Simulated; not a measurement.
```yaml
crystal:
  lattice:
    - [3.905, 0.0, 0.0]
    - [-1.9525, 3.381829202, 0.0]
    - [0.0, 0.0, 9.395]
  atoms:
    - { symbol: Ni, position: [0.0, 0.0, 0.0], spin: 1.0 }
    - { symbol: V, position: [0.666666667, 0.333333333, 0.3272], spin: 2.0 }
    - { symbol: V, position: [0.333333333, 0.666666667, 0.6728], spin: 2.0 }
    - { symbol: S, position: [0.0, 0.0, 0.5] }
    - { symbol: S, position: [0.666666667, 0.333333333, 0.8432] }
    - { symbol: S, position: [0.333333333, 0.666666667, 0.1568] }
magnetization:
  spin_polarized: true
kpoints:
  mp_grid: { grid: [8, 8, 3] }
scf:
  occupations: { method: fermi_dirac, width: 0.05 }
hamiltonian:
  xc: pbe
  pseudopotentials: { kind: paw, paw: { folder: soft_1 } }
relax:
  f_tol: 0.015
  max_steps: 70
  cell: {}
output:
  forces: true
  stress: true
# title: V2NiS3, from a guessed structure to a relaxed one
# method: DFT, PBE, plane-wave PAW, files of the set soft_1, scalar-relativistic, ferromagnetic start, cell and ions relaxed at zero pressure; PAW set soft_1
# program: unnamed code
# settings: cutoff 420 eV, 8×8×3 k-mesh, Fermi-Dirac occupations, smearing width 0.05 eV, collinear spin, PAW set soft 1, starting moments 1 2 2 0 0 0 μB
# cost: 1 run, 57 s in all on 4 threads of Arm Neoverse V1, shared host (the runs of this entry)
# notes: The run is spin-polarised, with a total moment of 3.83 μB a cell (absolute 5.62). The program’s warnings: seeded moment not kept.
# space group, relaxed: P-3m1
# conventional cell: a = 3.438, b = 3.438, c = 8.825 Å; α = 90.0°, β = 90.0°, γ = 120.0°
# volume per atom: 15.06 Å³ (guess 20.68)
# total moment: 3.83 μB in the cell of 6 atoms
```

```yaml
crystal:
  lattice:
    - [-1.946, 2.722, 5.769]
    - [1.946, -2.722, 5.769]
    - [1.946, 2.722, -5.769]
  atoms:
    - { symbol: Ni, position: [0.0, 0.0, 0.0], spin: 1.0 }
    - { symbol: V, position: [0.3322, 0.3322, 0.0], spin: 2.0 }
    - { symbol: V, position: [0.6678, 0.6678, 0.0], spin: 2.0 }
    - { symbol: S, position: [0.8437, 0.3437, 0.5] }
    - { symbol: S, position: [0.1563, 0.6563, 0.5] }
    - { symbol: S, position: [0.5, 0.0, 0.5] }
magnetization:
  spin_polarized: true
kpoints:
  mp_grid: { grid: [8, 8, 8] }
scf:
  occupations: { method: fermi_dirac, width: 0.05 }
hamiltonian:
  xc: pbe
  pseudopotentials: { kind: paw, paw: { folder: soft_1 } }
relax:
  f_tol: 0.015
  max_steps: 70
  cell: {}
output:
  forces: true
  stress: true
# title: V2NiS3, from a guessed structure to a relaxed one
# method: DFT, PBE, plane-wave PAW, files of the set soft_1, scalar-relativistic, ferromagnetic start, cell and ions relaxed at zero pressure; PAW set soft_1
# program: unnamed code
# settings: cutoff 420 eV, 8×8×8 k-mesh, Fermi-Dirac occupations, smearing width 0.05 eV, collinear spin, PAW set soft 1, starting moments 1 2 2 0 0 0 μB
# cost: 1 run, 2.3 min in all on 4 threads of Arm Neoverse V1, shared host (the runs of this entry)
# notes: In doubt: warnings of the run leave room for a lower electronic state, so energies may not be the lowest and differences between runs may mislead. The run is spin-polarised, with a total moment of 3.97 μB a cell (absolute 5.52). The program’s warnings: other magnetic order and seeded moment not kept. The program estimates, without running it, that another magnetic order lies lower than the one relaxed here.
# space group, relaxed: Immm
# conventional cell: a = 3.428, b = 4.946, c = 10.619 Å; α = 90.0°, β = 90.0°, γ = 90.0°
# volume per atom: 15.00 Å³ (guess 20.37)
# total moment: 3.97 μB in the cell of 6 atoms
```

[Logs are printed without paths, hosts, clocks, repeated set-up lines and the standing remarks that a program may print on its own settings, such as how far it seeks lower states.]

[Hosts, paths, dates, database ids (printed as entryN), source tags and the programs' standing remarks are cut or masked in the printed files.]
